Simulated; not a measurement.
# W(100) / 5.25 Å vacuum / W(100): current against voltage, part 2 of 2

Aim: the current through W(100) / 5.25 Å vacuum / W(100) against voltage, with the density solved under bias.

unnamed code; plane-wave DFT, PBE, PAW files; density and current solved under bias between two reservoirs (Landauer), atoms on ideal sites; PAW set soft_1 (the session's first sound run).

So far. Step 2 (The bias sweep): The biased cycles converged, and the potential of a lead differs from one period to the next by at most 92 meV, more than the few hundredths of an eV wanted.

## 4. The same junction, with changed settings: output.current_voltage.de = 0.01

The run is repeated with changed settings as a check of sensitivity.

This step: plane-wave DFT, PBE, PAW files; density and current solved under bias between two reservoirs (Landauer), atoms on ideal sites; changed: output.current_voltage.de = 0.01; PAW set soft_1.

File input.yaml:

```yaml
crystal:
  lattice:
    - [3.1648, 0.0, 0.0]
    - [0.0, 3.1648, 0.0]
    - [0.0, 0.0, 63.5572]
  atoms:
    - { symbol: W, position: [0.0, 0.0, 0.1101370104] }
    - { symbol: W, position: [0.5, 0.5, 0.1350342683] }
    - { symbol: W, position: [0.0, 0.0, 0.1599315262] }
    - { symbol: W, position: [0.5, 0.5, 0.1848287842] }
    - { symbol: W, position: [0.0, 0.0, 0.2097260421] }
    - { symbol: W, position: [0.5, 0.5, 0.2346233] }
    - { symbol: W, position: [0.0, 0.0, 0.2595205579] }
    - { symbol: W, position: [0.5, 0.5, 0.2844178158] }
    - { symbol: W, position: [0.0, 0.0, 0.3093150737] }
    - { symbol: W, position: [0.5, 0.5, 0.3342123316] }
    - { symbol: W, position: [0.0, 0.0, 0.3591095895] }
    - { symbol: W, position: [0.5, 0.5, 0.3840068474] }
    - { symbol: W, position: [0.0, 0.0, 0.4089041053] }
    - { symbol: W, position: [0.5, 0.5, 0.4338013632] }
    - { symbol: W, position: [0.0, 0.0, 0.4586986211] }
    - { symbol: W, position: [0.0, 0.0, 0.5413013789] }
    - { symbol: W, position: [0.5, 0.5, 0.5661986368] }
    - { symbol: W, position: [0.0, 0.0, 0.5910958947] }
    - { symbol: W, position: [0.5, 0.5, 0.6159931526] }
    - { symbol: W, position: [0.0, 0.0, 0.6408904105] }
    - { symbol: W, position: [0.5, 0.5, 0.6657876684] }
    - { symbol: W, position: [0.0, 0.0, 0.6906849263] }
    - { symbol: W, position: [0.5, 0.5, 0.7155821842] }
    - { symbol: W, position: [0.0, 0.0, 0.7404794421] }
    - { symbol: W, position: [0.5, 0.5, 0.7653767] }
    - { symbol: W, position: [0.0, 0.0, 0.7902739579] }
    - { symbol: W, position: [0.5, 0.5, 0.8151712158] }
    - { symbol: W, position: [0.0, 0.0, 0.8400684738] }
    - { symbol: W, position: [0.5, 0.5, 0.8649657317] }
    - { symbol: W, position: [0.0, 0.0, 0.8898629896] }
kpoints:
  mp_grid: { grid: [6, 6, 1] }
hamiltonian:
  xc: pbe
  pseudopotentials: { kind: paw, paw: { folder: soft_1 } }
scf:
  occupations: { method: fermi_dirac, width: 0.1 }
  max_iter: 80
output:
  current_voltage:
    leads: [[6, 8], [21, 23]]
    bias: [0.3, 0.6, 1.0, 1.5, 2.0]
    kmesh: [14, 14]
    de: 0.01
    electrode_ends: [14, 15]
  write_potential: true
  write_density: true
  volumetric_format: npy
```

Launch:

```console
$ dft run input.yaml --threads 4 --pin off --max-ram 15360MiB --backend cpu --events-out ev --progress --plain --runs-dir out
```

Numbers of over 12 decimals in the logs are rounded to 6 here.

Output:

```text
[...]
Crystal: 30 atoms, lattice volume = 636.586 Å³
Basis set: ecut = 420 eV, 12541 PW (Γ)
Bands: 252, of which v1, the nominal top of the filled ones, is band 210 counted from 1 (209 counted from 0)
Symmetry: 16 space group operations
[...]
k-points: 10 of 36
[...]
SCF iter   1: F=—  HF=-311580.186200 eV  |F-HF|=—  |Δ(HF+E_count)|=         —  Δρ=6.38e-2  dr2=3.69e2  ethr=3.10e-3  ⟨swp⟩=8.1  Hψ=11339  notcnv=0
[...]
SCF iter  12: F=-311567.424698 eV  HF=-311567.424699 eV  |F-HF|=6.33e-8  |Δ(HF+E_count)|=   6.15e-8  Δρ=2.16e-6  dr2=8.35e-8  ethr=2.38e-11  ⟨swp⟩=10.2  Hψ=9750  notcnv=0
SCF 1 converged in 12 iterations: F = -311567.424698 eV  dr2 = 8.35e-8
[...]
bias +0 V, iteration  1: dr2 2.72e-2 eV, mean Fermi level 15.7322 eV
bias +0 V, iteration  2: dr2 1.85e-3 eV, mean Fermi level 15.7344 eV
bias +0 V, iteration  3: dr2 3.33e-4 eV, mean Fermi level 15.7341 eV
bias +0 V, iteration  4: dr2 2.32e-5 eV, mean Fermi level 15.7344 eV
bias +0 V, iteration  5: dr2 2.25e-6 eV, mean Fermi level 15.7346 eV
bias +0 V, iteration  6: dr2 3.86e-7 eV, mean Fermi level 15.7347 eV
bias +0 V, iteration  7: dr2 5.32e-8 eV, mean Fermi level 15.7348 eV
bias +0.3 V, iteration  1: dr2 8.39e1 eV, mean Fermi level 15.7316 eV
bias +0.3 V, iteration  2: dr2 8.99e0 eV, mean Fermi level 15.7340 eV
bias +0.3 V, iteration  3: dr2 6.18e-1 eV, mean Fermi level 15.7390 eV
bias +0.3 V, iteration  4: dr2 1.33e-1 eV, mean Fermi level 15.7380 eV
bias +0.3 V, iteration  5: dr2 3.95e-2 eV, mean Fermi level 15.7382 eV
bias +0.3 V, iteration  6: dr2 7.00e-2 eV, mean Fermi level 15.7383 eV
bias +0.3 V, iteration  7: dr2 6.06e-4 eV, mean Fermi level 15.7381 eV
bias +0.3 V, iteration  8: dr2 7.67e-5 eV, mean Fermi level 15.7381 eV
bias +0.3 V, iteration  9: dr2 3.55e-4 eV, mean Fermi level 15.7380 eV
bias +0.3 V, iteration 10: dr2 2.81e-5 eV, mean Fermi level 15.7380 eV
bias +0.3 V, iteration 11: dr2 4.57e-6 eV, mean Fermi level 15.7380 eV
bias +0.3 V, iteration 12: dr2 1.85e-6 eV, mean Fermi level 15.7379 eV
bias +0.3 V, iteration 13: dr2 3.10e-7 eV, mean Fermi level 15.7379 eV
bias +0.3 V, iteration 14: dr2 1.39e-8 eV, mean Fermi level 15.7379 eV
bias +0.6 V, iteration  1: dr2 3.16e-1 eV, mean Fermi level 15.7407 eV
bias +0.6 V, iteration  2: dr2 6.53e-2 eV, mean Fermi level 15.7402 eV
bias +0.6 V, iteration  3: dr2 7.98e-3 eV, mean Fermi level 15.7408 eV
bias +0.6 V, iteration  4: dr2 2.88e-4 eV, mean Fermi level 15.7406 eV
bias +0.6 V, iteration  5: dr2 1.68e-5 eV, mean Fermi level 15.7407 eV
bias +0.6 V, iteration  6: dr2 6.68e-6 eV, mean Fermi level 15.7407 eV
bias +0.6 V, iteration  7: dr2 3.15e-7 eV, mean Fermi level 15.7407 eV
bias +0.6 V, iteration  8: dr2 1.14e-7 eV, mean Fermi level 15.7407 eV
bias +0.6 V, iteration  9: dr2 1.36e-8 eV, mean Fermi level 15.7407 eV
bias +1 V, iteration  1: dr2 7.17e-2 eV, mean Fermi level 15.7455 eV
bias +1 V, iteration  2: dr2 6.41e-3 eV, mean Fermi level 15.7452 eV
bias +1 V, iteration  3: dr2 1.10e-3 eV, mean Fermi level 15.7450 eV
bias +1 V, iteration  4: dr2 4.04e-5 eV, mean Fermi level 15.7449 eV
bias +1 V, iteration  5: dr2 6.87e-6 eV, mean Fermi level 15.7448 eV
bias +1 V, iteration  6: dr2 8.33e-7 eV, mean Fermi level 15.7448 eV
bias +1 V, iteration  7: dr2 1.81e-7 eV, mean Fermi level 15.7448 eV
bias +1 V, iteration  8: dr2 8.23e-8 eV, mean Fermi level 15.7448 eV
bias +1.5 V, iteration  1: dr2 1.06e0 eV, mean Fermi level 15.7541 eV
bias +1.5 V, iteration  2: dr2 5.68e-2 eV, mean Fermi level 15.7511 eV
[...]
bias +1.5 V, iteration  9: dr2 5.42e-8 eV, mean Fermi level 15.7513 eV
bias +2 V, iteration  1: dr2 4.07e-1 eV, mean Fermi level 15.7584 eV
bias +2 V, iteration  2: dr2 3.64e-1 eV, mean Fermi level 15.7573 eV
bias +2 V, iteration  3: dr2 9.18e-2 eV, mean Fermi level 15.7563 eV
bias +2 V, iteration  4: dr2 2.66e-2 eV, mean Fermi level 15.7551 eV
bias +2 V, iteration  5: dr2 5.93e-4 eV, mean Fermi level 15.7551 eV
bias +2 V, iteration  6: dr2 2.00e-4 eV, mean Fermi level 15.7549 eV
bias +2 V, iteration  7: dr2 5.61e-5 eV, mean Fermi level 15.7548 eV
bias +2 V, iteration  8: dr2 1.92e-5 eV, mean Fermi level 15.7548 eV
bias +2 V, iteration  9: dr2 5.11e-6 eV, mean Fermi level 15.7548 eV
bias +2 V, iteration 10: dr2 3.69e-7 eV, mean Fermi level 15.7548 eV
bias +2 V, iteration 11: dr2 9.19e-8 eV, mean Fermi level 15.7548 eV
transmission: 116 of 1152 steps passed
transmission: 232 of 1152 steps passed
[...]
transmission: 1440 of 1440 steps passed
[...]
SCF converged after 12 iterations
Free energy (F): -311567.424698 eV
[...]
Internal energy: -311566.764418 eV  (E = F + TS)
E sigma→0 (E₀):  -311567.094558 eV
Entropy (-TS):   -0.660280 eV (-22.009 meV/atom)
Fermi energy:    15.734724 eV
[...]
--- Band table (eV; the first three rows and the last of 10) ---
  k-point 0: bands = [... 206 lower, 15.2817, 15.4286, 15.4292, 15.4406, 15.4408, 15.4712, 15.4712, 15.4721, ... 38 higher]
  k-point 1: bands = [... 206 lower, 15.7139, 15.8365, 15.8375, 15.8569, 15.8570, 15.8582, 15.8582, 15.9692, ... 38 higher]
  k-point 2: bands = [... 206 lower, 15.4414, 15.4481, 15.4483, 15.4541, 15.7324, 15.7329, 15.8954, 15.8986, ... 38 higher]
  k-point 9: bands = [... 206 lower, 17.5186, 17.6376, 17.6377, 17.7486, 17.8095, 17.8095, 17.8743, 17.8743, ... 38 higher]
--- Current–voltage curve ---
[...]
electrodes : end at 29.15 and 34.40 Å
  density    : 386 bands, filled at a thermal energy of 1.000e-1 eV; current at 300 K
[...]
+0.3     3.1491e-6           2.0850e-6            3.1489e-6      3.5213e-10     +0.269           2.83e-3           71.2   14
[...]
At 0 V the conductance is 1.1111e-5 S, 1.1093e14 S/m².
```

Elapsed: 59 min, on 4 threads of Arm Neoverse V1, shared host; peak memory 6.6 GiB; 3.5 h of CPU time.

Numbers from this step:

```yaml
current_at_1_v: 7.65e-6 A
```

Cell area 10.016 Å². The current through one cell, I by bias:

| bias (V) | current through one cell, I (μA) |
| --- | --- |
| 0.000 | 0 |
| 0.300 | 3.15 |
| 0.600 | 5.28 |
| 1.000 | 7.65 |
| 1.500 | 10.4 |
| 2.000 | 13.2 |

Curves for up to five of the biases; the window between the two Fermi levels is ±V/2. Transmission per spin, zone mean against energy, zero at the mean Fermi level; read off at these points:

| energy (eV) | 0 V | 0.3 V | 0.6 V | 1.5 V | 2 V |
| --- | --- | --- | --- | --- | --- |
| -1.00 | - | - | - | 0.0321 | 0.0524 |
| -0.90 | - | - | - | 0.0539 | 0.0668 |
| -0.80 | - | - | - | 0.0656 | 0.0735 |
| -0.70 | - | - | - | 0.0712 | 0.0744 |
| -0.60 | - | - | - | 0.0777 | 0.0806 |
| -0.50 | - | - | 0.0399 | 0.0695 | 0.0960 |
| -0.40 | - | 0.0852 | 0.0678 | 0.0768 | 0.0980 |
| -0.30 | - | 0.0658 | 0.0732 | 0.0832 | 0.0953 |
| -0.22 | 0.146 | 0.126 | 0.101 | 0.0739 | 0.0818 |
| -0.20 | 0.150 | 0.136 | 0.0947 | 0.0657 | 0.0801 |
| -0.12 | 0.160 | 0.133 | 0.104 | 0.0278 | 0.0873 |
| -0.10 | 0.159 | 0.134 | 0.0894 | 0.0293 | 0.0880 |
| 0.00 | 0.139 | 0.130 | 0.107 | 0.0699 | 0.0643 |
| 0.10 | 0.151 | 0.135 | 0.133 | 0.0589 | 0.0490 |
| 0.16 | 0.164 | 0.159 | 0.153 | 0.0676 | 0.0790 |
| 0.20 | 0.187 | 0.126 | 0.152 | 0.0938 | 0.0728 |
| 0.24 | 0.224 | 0.169 | 0.146 | 0.0907 | 0.0531 |
| 0.30 | - | 0.182 | 0.157 | 0.105 | 0.0951 |
| 0.40 | - | 0.199 | 0.161 | 0.149 | 0.101 |
| 0.44 | - | - | 0.176 | 0.157 | 0.101 |
| 0.50 | - | - | 0.205 | 0.142 | 0.101 |
| 0.54 | - | - | 0.229 | 0.132 | 0.101 |
| 0.60 | - | - | - | 0.133 | 0.0937 |
| 0.70 | - | - | - | 0.138 | 0.0984 |
| 0.80 | - | - | - | 0.127 | 0.106 |
| 0.90 | - | - | - | 0.108 | 0.0921 |
| 0.95 | - | - | - | 0.134 | 0.0942 |
| 1.00 | - | - | - | 0.0932 | 0.0993 |

Open channels of the leads at 0 V, zone mean against energy, zero at the Fermi level:

| energy (eV) | channels left | channels right |
| --- | --- | --- |
| -0.260 | 1.23 | 1.23 |
| -0.250 | 1.23 | 1.23 |
| -0.230 | 1.21 | 1.21 |
| -0.220 | 1.21 | 1.21 |
| -0.200 | 1.21 | 1.21 |
| -0.190 | 1.21 | 1.21 |
| -0.180 | 1.21 | 1.21 |
| -0.160 | 1.21 | 1.21 |
| -0.150 | 1.23 | 1.23 |
| -0.130 | 1.23 | 1.23 |
| -0.120 | 1.23 | 1.23 |
| -0.110 | 1.23 | 1.23 |
| -0.090 | 1.23 | 1.23 |
| -0.080 | 1.21 | 1.21 |
| -0.060 | 1.19 | 1.19 |
| -0.050 | 1.19 | 1.19 |
| -0.040 | 1.19 | 1.19 |
| -0.020 | 1.17 | 1.17 |
| -0.010 | 1.21 | 1.21 |
| 0.000 | 1.23 | 1.23 |
| 0.010 | 1.23 | 1.23 |
| 0.020 | 1.23 | 1.23 |
| 0.040 | 1.23 | 1.23 |
| 0.050 | 1.23 | 1.23 |
| 0.060 | 1.23 | 1.23 |
| 0.080 | 1.28 | 1.28 |
| 0.090 | 1.28 | 1.28 |
| 0.110 | 1.28 | 1.28 |
| 0.120 | 1.26 | 1.26 |
| 0.130 | 1.36 | 1.36 |
| 0.150 | 1.48 | 1.48 |
| 0.160 | 1.5 | 1.5 |
| 0.180 | 1.64 | 1.64 |
| 0.190 | 1.68 | 1.68 |
| 0.200 | 1.64 | 1.64 |
| 0.220 | 1.56 | 1.56 |
| 0.230 | 1.56 | 1.56 |
| 0.250 | 1.60 | 1.60 |
| 0.260 | 1.64 | 1.64 |

The Hartree potential energy less that at 0 V, planar mean by z:

| z (Å) | 0.3 V (eV) | 0.6 V (eV) | 1 V (eV) | 1.5 V (eV) | 2 V (eV) |
| --- | --- | --- | --- | --- | --- |
| 5 | 0.147 | 0.294 | 0.490 | 0.739 | 0.987 |
| 10 | 0.153 | 0.306 | 0.510 | 0.768 | 1.02 |
| 15 | 0.148 | 0.297 | 0.499 | 0.749 | 0.998 |
| 20 | 0.142 | 0.289 | 0.486 | 0.722 | 0.950 |
| 25 | 0.128 | 0.268 | 0.451 | 0.650 | 0.846 |
| 30 | 0.0818 | 0.222 | 0.379 | 0.543 | 0.652 |
| 35 | -0.118 | -0.263 | -0.454 | -0.680 | -0.914 |
| 40 | -0.126 | -0.268 | -0.452 | -0.674 | -0.860 |
| 45 | -0.133 | -0.272 | -0.457 | -0.680 | -0.907 |
| 50 | -0.143 | -0.288 | -0.481 | -0.719 | -0.964 |
| 55 | -0.147 | -0.295 | -0.490 | -0.734 | -0.979 |
| 60 | -0.103 | -0.208 | -0.350 | -0.520 | -0.691 |

The conductance at 0 V is unchanged within 0.05 %.

## 5. Results

| Property | Result |
| --- | --- |
| conductance at 0 V | 1.1e14 S/m² |
| current density at 0.3 V | 3.14e13 A/m² |
| current density at 0.6 V | 5.27e13 A/m² |
| current density at 1 V | 7.65e13 A/m² |
| current density at 1.5 V | 1.04e14 A/m² |
| current density at 2 V | 1.32e14 A/m² |
| voltage drop at 2 V | 1.82 V |

The junction passes 1.3e14 A/m² at 2 V and has a conductance of 1.1e14 S/m² at 0 V. With 0.14 G0 per surface cell the junction lies between tunnelling and contact. 90.8 % of the bias falls between the cuts in the two leads at 2 V, the rest at the reservoirs. I/V changes by a factor of 0.63 from 0.3 to 2 V: the curve is sublinear. I/V reads 1, 0.84, 0.73, 0.66 and 0.63 of its value at 0.3 V along the sweep, and the conductance at 0 V is 1.1 of it. At such a bias the atoms are still frozen at their places and the functional is that of the ground state; both are approximations. The leads' potential fails to repeat by up to 92 meV, more than the few hundredths of an eV wanted. On every other k-point the current differs by up to 34 % (at 0.3 V), so the mesh isn't converged. Spin-orbit coupling is left out, which matters for W.

[Logs are printed without paths, hosts, clocks, repeated set-up lines and the standing remarks that a program may print on its own settings, such as how far it seeks lower states.]

[Hosts, paths, dates, database ids (printed as entryN), source tags and the programs' standing remarks are cut or masked in the printed files.]
